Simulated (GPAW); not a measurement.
# A GW chain in GPAW: BaBr2 (2H monolayer)

Aim: the G0W0 gap of BaBr2 (2H monolayer) on PBE, step by step.

Calculated with GPAW 26.7.0; PBE and many-body steps on it, plane waves.

### 1. Set-up

The cell holds 3 atoms: 1 Ba and 2 Br. Its edges and angles: a = 4.299 Å, b = 4.299 Å, c = 15.200 Å, α = 90.0°, β = 90.0°, γ = 120.0°. Vacuum lies along c.

Coordinates:

```
Ba Br
1.0
     4.29915    0.00000    0.00000
    -2.14958    3.72317    0.00000
     0.00000    0.00000   15.20000
Ba Br
1 2
Direct
  0.33333 0.66667 0.50000
  0.66667 0.33333 0.63808
  0.66667 0.33333 0.36192
```

The start is a generated structure, not a measured one. Spin-orbit coupling is left out unless a step names it.

### 2. Relaxation

This step: GPAW 26.7.0; DFT, PBE, plane waves, PAW.

A relaxation at this level of theory: leftover forces would pass straight into the levels.

File run.py:

```python
import json
import numpy as np
from gpaw.mpi import world
from ase import Atoms
from ase.constraints import FixSymmetry
from ase.filters import FrechetCellFilter
from ase.optimize import BFGS
from gpaw import GPAW, PW, FermiDirac

atoms = Atoms(['Ba', 'Br', 'Br'],
    cell=[[4.2991519300, 0.0000000000, 0.0000000000],
      [-2.1495759650, 3.7231747861, 0.0000000000],
      [0.0000000000, 0.0000000000, 15.2000000000]],
    scaled_positions=[[0.3333333333, 0.6666666667, 0.5000000000],
      [0.6666666667, 0.3333333333, 0.6380788539],
      [0.6666666667, 0.3333333333, 0.3619211461]],
    pbc=(True, True, False))
atoms.set_constraint(FixSymmetry(atoms))
atoms.calc = GPAW(mode=PW(550),
    xc='PBE',
    kpts={'size': (6, 6, 1), 'gamma': True},
    occupations=FermiDirac(0.02),
    convergence={'density': 1e-5},
    txt='relax.txt')
steps = []
opt = BFGS(FrechetCellFilter(atoms, mask=[1, 1, 0, 0, 0, 1]), logfile='bfgs.log')
opt.attach(lambda: steps.append([atoms.get_potential_energy(), atoms.cell[:], atoms.positions.copy(), atoms.get_forces()]))
converged = opt.run(fmax=0.03, steps=50)
res = {'converged': bool(converged), 'steps': steps, 'cell': atoms.cell[:], 'frac': atoms.get_scaled_positions()}

if world.rank == 0:
    with open('result.json', 'w') as f:
        json.dump(res, f, default=lambda x: x.tolist())
```

On the command line:

```bash
mpirun -n 8 gpaw python run.py
```

Numbers of over 12 decimals in the logs are rounded to 6 here.

What it wrote:

```text
Step     Time          Energy          fmax
BFGS:    0       -10.985379        0.623838
BFGS:    1       -11.004423        0.599981
BFGS:    2       -11.270020        0.223885
BFGS:    3       -11.289132        0.101227
BFGS:    4       -11.289659        0.095400
BFGS:    5       -11.292267        0.007989
```

It took 26 s on 8 MPI ranks of Arm Neoverse V1, shared host; peak memory 1.9 GiB; 3.5 min of CPU time.

The steps of the relaxation:

```tsv
step	energy less that of the first step (eV)	largest force (eV/Å)
1	0.0000	0.5347
2	-0.0190	0.5209
3	-0.2846	0.2239
4	-0.3038	0.1012
5	-0.3043	0.0954
6	-0.3069	0.0080
```

The atoms that moved most (Å):

```tsv
atom	dx	dy	dz	length
Br2	0.000	0.000	-0.258	0.258
Br3	0.000	0.000	0.258	0.258
```

Final coordinates:

```
Ba Br
1.0
     4.68678    0.00000    0.00000
    -2.34339    4.05887    0.00000
     0.00000    0.00000   15.20000
Ba Br
1 2
Direct
  0.33333 0.66667 0.50000
  0.66667 0.33333 0.62113
  0.66667 0.33333 0.37887
```

### 3. Ground state

The ground-state density comes first.

File run.py:

```python
import json
import numpy as np
from gpaw.mpi import world
from ase import Atoms
from gpaw import GPAW, PW, FermiDirac

atoms = Atoms(['Ba', 'Br', 'Br'],
    cell=[[4.6867797323, 0.0000000000, 0.0000000000],
      [-2.3433898661, 4.0588703101, 0.0000000000],
      [0.0000000000, 0.0000000000, 15.2000000000]],
    scaled_positions=[[0.3333333333, 0.6666666667, 0.5000000000],
      [0.6666666667, 0.3333333333, 0.6211325350],
      [0.6666666667, 0.3333333333, 0.3788674650]],
    pbc=(True, True, False))
calc = GPAW(mode=PW(450),
    xc='PBE',
    kpts={'size': (9, 9, 1), 'gamma': True},
    occupations=FermiDirac(0.001),
    nbands=-7,
    convergence={'density': 1e-6, 'bands': -3},
    maxiter=100,
    txt='gs.txt')
atoms.calc = calc
res = {'energy': atoms.get_potential_energy()}
kpts = calc.get_ibz_k_points()
res['kpts'] = kpts
res['eigenvalues'] = [calc.get_eigenvalues(kpt=k) for k in range(len(kpts))]
res['n_electrons'] = calc.get_number_of_electrons()
calc.write('gs.gpw')

if world.rank == 0:
    with open('result.json', 'w') as f:
        json.dump(res, f, default=lambda x: x.tolist())
```

On the command line:

```bash
mpirun -n 8 gpaw python run.py
```

What it wrote:

```text
__  _  _
 | _ |_)|_||  |
 |__||  | ||/\| - 26.7.0

Input parameters:
  mode=PW(ecut=450.000000),
  convergence={'density': 1e-06, 'bands': -3},
  kpts=MonkhorstPack(size=(9, 9, 1), gamma=True),
  maxiter=100,
  nbands=-7,
  occupations=Occupations(name='fermi-dirac', width=0.001, fixmagmom=False),
  xc=XC(name='PBE')
  [... matrices ...]
Diagonalizing LCAO Hamiltonian
Converting LCAO to pw mode

             Br

        Ba

             Br

Atoms  # Å, Bohr magnetons
|   | symbol |         x |        y |        z |    initial magnetic moments |
| 0 |     Ba | -0.000000 | 2.705914 | 7.600000 | ( 0.0000,  0.0000,  0.0000) |
| 1 |     Br |  2.343390 | 1.352957 | 9.441215 | ( 0.0000,  0.0000,  0.0000) |
| 2 |     Br |  2.343390 | 1.352957 | 5.758785 | ( 0.0000,  0.0000,  0.0000) |

Unit cell  # Å
| periodic |         x |        y |         z |   lengths |     angles |
|      yes |  4.686780 | 0.000000 |  0.000000 |  4.686780 |  90.000000 |
|      yes | -2.343390 | 4.058870 |  0.000000 |  4.686780 |  90.000000 |
|       no |  0.000000 | 0.000000 | 15.200000 | 15.200000 | 120.000000 |

Number of symmetries: 12
Symmetry operations  # r_c * U_cc + t_c -> r_c
|    | kind |            matrix            |
|  0 |  σ   |  1, 1, 0,  0,-1, 0,  0, 0, 1 |
|  1 |  C2  |  1, 1, 0,  0,-1, 0,  0, 0,-1 |
|  2 |  E   |  1, 0, 0,  0, 1, 0,  0, 0, 1 |
|  3 |  σ   |  1, 0, 0,  0, 1, 0,  0, 0,-1 |
|  4 |  C3  |  0, 1, 0, -1,-1, 0,  0, 0, 1 |
|  5 |  S3  |  0, 1, 0, -1,-1, 0,  0, 0,-1 |
|  6 |  σ   |  0,-1, 0, -1, 0, 0,  0, 0, 1 |
|  7 |  C2  |  0,-1, 0, -1, 0, 0,  0, 0,-1 |
|  8 |  σ   | -1, 0, 0,  1, 1, 0,  0, 0, 1 |
|  9 |  C2  | -1, 0, 0,  1, 1, 0,  0, 0,-1 |
| 10 |  C3  | -1,-1, 0,  1, 0, 0,  0, 0, 1 |
| 11 |  S3  | -1,-1, 0,  1, 0, 0,  0, 0,-1 |

BZ-sampling:
  Number of BZ points: 81
  Number of IBZ points: 12

  Monkhorst-Pack size: [9, 9, 1]
  Monkhorst-Pack shift: [0, 0, 0]

K-points  # in reciprocal-cell coordinates
|     |                                coordinates |     weight |
|   0 | (  0.00000000,   0.00000000,   0.00000000) | 0.01234568 |
|   1 | (  0.11111111,   0.00000000,   0.00000000) | 0.07407407 |
|   2 | (  0.22222222,  -0.11111111,   0.00000000) | 0.07407407 |
|   3 | (  0.22222222,   0.00000000,   0.00000000) | 0.07407407 |
|   4 | (  0.33333333,  -0.11111111,   0.00000000) | 0.14814815 |
|   5 | (  0.33333333,   0.00000000,   0.00000000) | 0.07407407 |
|   6 | (  0.33333333,   0.33333333,   0.00000000) | 0.02469136 |
|   7 | (  0.44444444,  -0.22222222,   0.00000000) | 0.07407407 |
|   8 | (  0.44444444,  -0.11111111,   0.00000000) | 0.14814815 |
|   9 | (  0.44444444,   0.00000000,   0.00000000) | 0.07407407 |
| ... |                                            |            |
|  11 | (  0.44444444,   0.44444444,   0.00000000) | 0.07407407 |

Plane wave coefficients: 6287
Cutoff: 450.000000 eV

Spin-components: 1 (collinear spins)
Bands:           19
Projectors:      16
Spin-degeneracy: 2
Datatype:        complex128

  Storage: CPU
  Wave functions: 22_934_976 bytes (2_866_872 per core)
  Projectors: 27_763_392 bytes (3_470_424 per core)
  [... matrices ...]
Parallelization:
  kpt:    4
  domain: 2
  band:   1

Density:
  Valence electrons: 24.0
  Components: 1
  Grid points: [24 24 75]
  Charge: 0.0  # |e|

Potential:
  Grid points: [24 24 75]

species:
  Ba:
    name:    Barium
    Z:       56.0
    valence: 10
    core:    46
    charge:  0.0  # [|e|]
    compensation charges:
      type: gauss
      rc: 0.37  # [Å]
      lmax: 2
    cutoffs:
      filter: 2.06  # [Å]
      core: 2.33  # [Å]
    projectors
    | kind |    occ | energy [eV] | rcut [Å] |
    |   5s |  2.000 |     -33.644 |    1.164 |
    |   6s |  2.000 |      -3.229 |    1.164 |
    |   5p |  6.000 |     -18.744 |    1.164 |
    |    p |        |       0.000 |    1.164 |
    |    d |        |       0.000 |    1.164 |
    |    d |        |      27.211 |    1.164 |

    Using partial waves for Ba as LCAO basis

  Br:
    name:    Bromine
    Z:       35.0
    valence: 7
    core:    28
    charge:  0.0  # [|e|]
    compensation charges:
      type: gauss
      rc: 0.35  # [Å]
      lmax: 2
    cutoffs:
      filter: 1.98  # [Å]
      core: 2.38  # [Å]
    projectors
    | kind |    occ | energy [eV] | rcut [Å] |
    |   4s |  2.000 |     -20.121 |    1.111 |
    |   4p |  5.000 |      -7.861 |    1.111 |
    |    s |        |       7.091 |    1.111 |
    |    p |        |      19.351 |    1.111 |
    |    d |        |       0.000 |    1.111 |

    Using partial waves for Br as LCAO basis

Reference energy: -363082.337969  # eV

eigensolver:
  PPCG
  Converge bands: -3
  niter=2

density mixing:
  MSR1-Mixer
  Pratt-step length: 0.05
  Maximum mixing coefficient: 0.75
  Old densities: 10
  SVD Regularization: 0.005
  Good broyden scale: 1.0
  Trust region scale: 1.0
  Backstep threshold: 4.0
  History deletion threshold: 6.0
  Fourier metric: weight=20.0, sigma=0.015

occupation numbers:
  Fermi-Dirac:
    width: 0.0010  # eV

poisson solver:
  ecut: 3600.000000  # eV

xc functional:
  name: PBE with 2 nearest neighbor stencil

Initialization done in: 0.898 s

convergence criteria:
- Maximum integral of absolute [dens]ity change: 1e-06 electrons / valence electron
- Maximum [total energy] change in last 3 cyles: 0.0005 eV / valence electron
- Maximum integral of absolute [eigenst]ate change: 4e-08 eV^2 / valence electron
maximum number of iterations: 100

SCF iterations
|iter     |     time |      energy | eigst |  dens |
|iter:   1|  |  -11.446156 | +1.19 |       |
|iter:   2|  |  -11.420305 | +0.12 | -1.22 |
|iter:   3|  |  -11.277796 | -0.73 | -1.26 |
|iter:   4|  |  -11.286169 | -1.74 | -1.68 |
|iter:   5|  |  -11.286701c| -2.45 | -2.12 |
|iter:   6|  |  -11.287012c| -3.54 | -2.55 |
|iter:   7|  |  -11.287046c| -4.48 | -3.12 |
|iter:   8|  |  -11.287048c| -5.27 | -3.83 |
|iter:   9|  |  -11.287048c| -6.00 | -4.41 |
|iter:  10|  |  -11.287048c| -6.65 | -5.21 |
|iter:  11|  |  -11.287048c| -7.15 | -5.91 |
|iter:  12|  |  -11.287048c| -7.65c| -6.63c|

Converged in 12 steps
SCF loop duration: 5.329 s (0.444 s/step)
Energy contributions relative to reference atoms: (reference = -363082.337969)
  [... matrices ...]
Energy contributions:
  Kinetic:          13.392625
  Coulomb:         -12.680449
  Zero:             -0.117594
  External:          0.000000
  Xc:              -11.881631
  Entropy:          -0.000000
  Spinorbit:         0.000000
  ----------------------------
  Free energy:     -11.287048
  Extrapolated:    -11.287048

dipole moment: (-1.840712, 1.062728, -0.000023)  # |e|*Ang

Fermi level: -1.531
Eigenvalues  # (at kpt = [0.000, 0.000, 0.000])
| band index |      eig [eV] | occ [0-2] |
|          0 |       -29.734 |     2.000 |
|        ... |               |           |
|          4 |       -14.891 |     2.000 |
|          5 |       -14.472 |     2.000 |
|          6 |        -5.241 |     2.000 |
|          7 |        -4.433 |     2.000 |
|          8 |        -4.433 |     2.000 |
|          9 |        -4.245 |     2.000 |
|         10 |        -4.245 |     2.000 |
|         11 |        -3.723 |     2.000 |
|         12 |         0.621 |     0.000 |
|         13 |         1.575 |     0.000 |
|         14 |         1.889 |     0.000 |
|         15 |         1.889 |     0.000 |
|         16 |         2.363 |     0.000 |
|         17 |         2.363 |     0.000 |
|         18 |         2.608 |     0.000 |

Gap: 4.216 eV
Transition (v -> c):
  (s=0, k=2, n=11, [0.22, -0.11, 0.00]) -> (s=0, k=9, n=12, [0.44, 0.00, 0.00])
Direct/indirect transitions are different
Direct gap: 4.279 eV
Transition at: (s=0, k=9, n=11, [0.44, 0.00, 0.00])
vacuum-level: 3.715  # V
# Writing to gs.gpw (mode='')
  [... matrices ...]
```

Wall time 8.1 s (8 MPI ranks); peak memory 1.4 GiB; 64 s of CPU time.

This step gave:

```yaml
total_energy: -11.29 eV
gap: 4.216 eV
k_of_the_valence_top: 0.2222, -0.1111, 0
k_of_the_conduction_bottom: 0.4444, 0, 0
least_direct_gap: 4.279 eV
```

The gap is indirect, with the least direct gap 0.06 eV higher.

### 4. Bands along the symmetry lines

The cheap functional maps the bands first; the places of the edges decide which points the dearer methods must see.

File run.py:

```python
import json
import numpy as np
from gpaw.mpi import world
from gpaw import GPAW

path = [[0.000000, 0.000000, 0.000000],
    [0.062500, 0.000000, 0.000000],
    [0.125000, 0.000000, 0.000000],
    [0.187500, 0.000000, 0.000000],
    [0.250000, 0.000000, 0.000000],
    [0.312500, 0.000000, 0.000000],
    [0.375000, 0.000000, 0.000000],
    [0.437500, 0.000000, 0.000000],
    [0.500000, 0.000000, 0.000000],
    [0.479167, 0.041667, 0.000000],
    [0.458333, 0.083333, 0.000000],
    [0.437500, 0.125000, 0.000000],
    [0.416667, 0.166667, 0.000000],
    [0.395833, 0.208333, 0.000000],
    [0.375000, 0.250000, 0.000000],
    [0.354167, 0.291667, 0.000000],
    [0.333333, 0.333333, 0.000000],
    [0.291667, 0.291667, 0.000000],
    [0.250000, 0.250000, 0.000000],
    [0.208333, 0.208333, 0.000000],
    [0.166667, 0.166667, 0.000000],
    [0.125000, 0.125000, 0.000000],
    [0.083333, 0.083333, 0.000000],
    [0.041667, 0.041667, 0.000000],
    [0.000000, 0.000000, 0.000000]]
calc = GPAW('gs.gpw').fixed_density(kpts=path,
    symmetry='off',
    nbands=22,
    convergence={'bands': 18},
    txt='bands.txt')
res = {}
kpts = calc.get_ibz_k_points()
res['kpts'] = kpts
res['eigenvalues'] = [calc.get_eigenvalues(kpt=k) for k in range(len(kpts))]
res['n_electrons'] = calc.get_number_of_electrons()

if world.rank == 0:
    with open('result.json', 'w') as f:
        json.dump(res, f, default=lambda x: x.tolist())
```

On the command line:

```bash
mpirun -n 8 gpaw python run.py
```

What it wrote:

```text
Diagonalizing LCAO Hamiltonian
Converting LCAO to pw mode
convergence criteria:
- Maximum integral of absolute [eigenst]ate change: 4e-08 eV^2 / valence electron
maximum number of iterations: 100

SCF iterations
|iter     |     time |      energy | eigst |  dens |
|iter:   1|  |             | +1.54 |       |
|iter:   2|  |             | +0.37 |       |
|iter:   3|  |             | -0.69 |       |
[...]
|iter:  12|  |             | -6.71 |       |
|iter:  13|  |             | -7.18 |       |
|iter:  14|  |             | -7.48c|       |
SCF steps: 14
  __  _  _
 | _ |_)|_||  |
 |__||  | ||/\| - 26.7.0

Input parameters:
  mode=PW(ecut=450.000000),
  convergence={'bands': 18},
  gpts=array([24, 24, 75]),
  kpts=KPoints(kpts=array([[0.      , 0.      , 0.      ],
         [0.0625  , 0.      , 0.      ],
         [0.125   , 0.      , 0.      ],
         [0.1875  , 0.      , 0.      ],
[...]
[0.479167, 0.041667, 0.      ],
         [0.458333, 0.083333, 0.      ],
[...]
[0.416667, 0.166667, 0.      ],
[...]
[0.25    , 0.25    , 0.      ],
[...]
[0.125   , 0.125   , 0.      ],
         [0.083333, 0.083333, 0.      ],
         [0.041667, 0.041667, 0.      ],
         [0.      , 0.      , 0.      ]])),
  maxiter=100,
  nbands=22,
  occupations=Occupations(name='fermi-dirac', width=0.001, fixmagmom=False),
  parallel={},
  symmetry=Symmetry(point_group=False, time_reversal=False),
  xc=XC(name='PBE')
  [... matrices ...]
timing:  # [seconds]
  Total: 0.026  # ━━━━━━━━━━━━━━━━━━━━━━━━━━━━━━━━━━━━━━━━━━━━━━━━━━━━━━━━━━━
```

Run time: 14 s. Hardware: 8 MPI ranks; peak memory 1.5 GiB.

Numbers from this step:

```yaml
gap: 4.217 eV
k_of_the_valence_top: 0.125, 0.125, 0
k_of_the_conduction_bottom: 0.4375, 0, 0
least_direct_gap: 4.271 eV
```

The gap is 4.217 eV, +0.001 eV from the run before at this level.

The electronic bands at the labelled points (eV, zero at the top of the highest filled band):

```tsv
point	band 9	band 10	band 11	band 12	band 13	band 14	band 15	band 16
Γ	-0.73	-0.54	-0.54	-0.02	4.32	5.28	5.59	5.59
halfway	-0.76	-0.69	-0.63	-0.01	4.35	5.62	5.75	6.02
M	-0.92	-0.82	-0.54	-0.07	4.22	5.92	6.42	6.84
halfway	-1.04	-0.65	-0.63	-0.08	4.28	6.03	6.16	6.90
K	-1.08	-0.79	-0.53	-0.11	4.39	5.69	6.51	7.00
halfway	-0.87	-0.66	-0.63	-0.01	4.30	5.71	5.93	6.08
Γ	-0.73	-0.54	-0.54	-0.02	4.32	5.28	5.59	5.59
```

### 5. Empty states on the mesh, 6×6×1 mesh, 479 bands

The sums over transitions need many empty states on a uniform mesh; this step solves for them.

File run.py:

```python
import json
import numpy as np
from gpaw.mpi import world
from gpaw import GPAW

calc = GPAW('gs.gpw').fixed_density(kpts={'size': (6, 6, 1), 'gamma': True},
    parallel={'domain': 1, 'band': 1},
    txt='nscf.txt')
calc.diagonalize_full_hamiltonian(nbands=479)
calc.write('full.gpw', mode='all')
res = {}
kpts = calc.get_ibz_k_points()
res['kpts'] = kpts
res['eigenvalues'] = [calc.get_eigenvalues(kpt=k) for k in range(len(kpts))]
res['n_electrons'] = calc.get_number_of_electrons()

if world.rank == 0:
    with open('result.json', 'w') as f:
        json.dump(res, f, default=lambda x: x.tolist())
```

On the command line:

```bash
mpirun -n 7 gpaw python run.py
```

What it wrote:

```text
Diagonalizing LCAO Hamiltonian
Converting LCAO to pw mode
convergence criteria:
- Maximum integral of absolute [eigenst]ate change: 4e-08 eV^2 / valence electron
maximum number of iterations: 100

SCF iterations
|iter     |     time |      energy | eigst |  dens |
|iter:   1|  |             | +1.26 |       |
|iter:   2|  |             | +0.17 |       |
|iter:   3|  |             | -0.89 |       |
[...]
|iter:  12|  |             | -6.92 |       |
|iter:  13|  |             | -7.32 |       |
|iter:  14|  |             | -7.63c|       |
SCF steps: 14
  __  _  _
 | _ |_)|_||  |
 |__||  | ||/\| - 26.7.0

Input parameters:
  mode=PW(ecut=450.000000),
  convergence={'density': 1e-06, 'bands': -3},
  gpts=array([24, 24, 75]),
  kpts=MonkhorstPack(size=(6, 6, 1), gamma=True),
  maxiter=100,
  nbands=19,
  occupations=Occupations(name='fermi-dirac', width=0.001, fixmagmom=False),
  parallel={'domain': 1, 'band': 1},
  xc=XC(name='PBE')
Matrix size: 6287x6287
# Writing to full.gpw (mode='all')
  [... matrices ...]

timing:  # [seconds]
  Total: 229.324  # ━━━━━━━━━━━━━━━━━━━━━━━━━━━━━━━━━━━━━━━━━━━━━━━━━━━━━━━━━
```

Elapsed: 3.9 min, on 7 MPI ranks; peak memory 18 GiB.

This step gave:

* gap: 4.219 eV
* k of the valence top: 0.1667, 0, 0
* k of the conduction bottom: 0.5, 0.5, 0
* least direct gap: 4.281 eV
* k points computed: 7
* lowest point of the top converged band, above the valence top: 80.8830 eV

On this mesh the gap is 4.219 eV.

(Continued in part 2 of 2.)

[Paths, hosts, dates, memory and timing lines, banners, echoed tables and standing remarks are left out of the program output.]

[Logs are printed without paths, hosts, clocks, repeated set-up lines and the standing remarks that a program may print on its own settings, such as how far it seeks lower states.]

[Runs of the session that timed out or met a known fault of the program may be left out.]

[Hosts, paths, dates, database ids (printed as entryN), source tags and the programs' standing remarks are cut or masked in the printed files.]
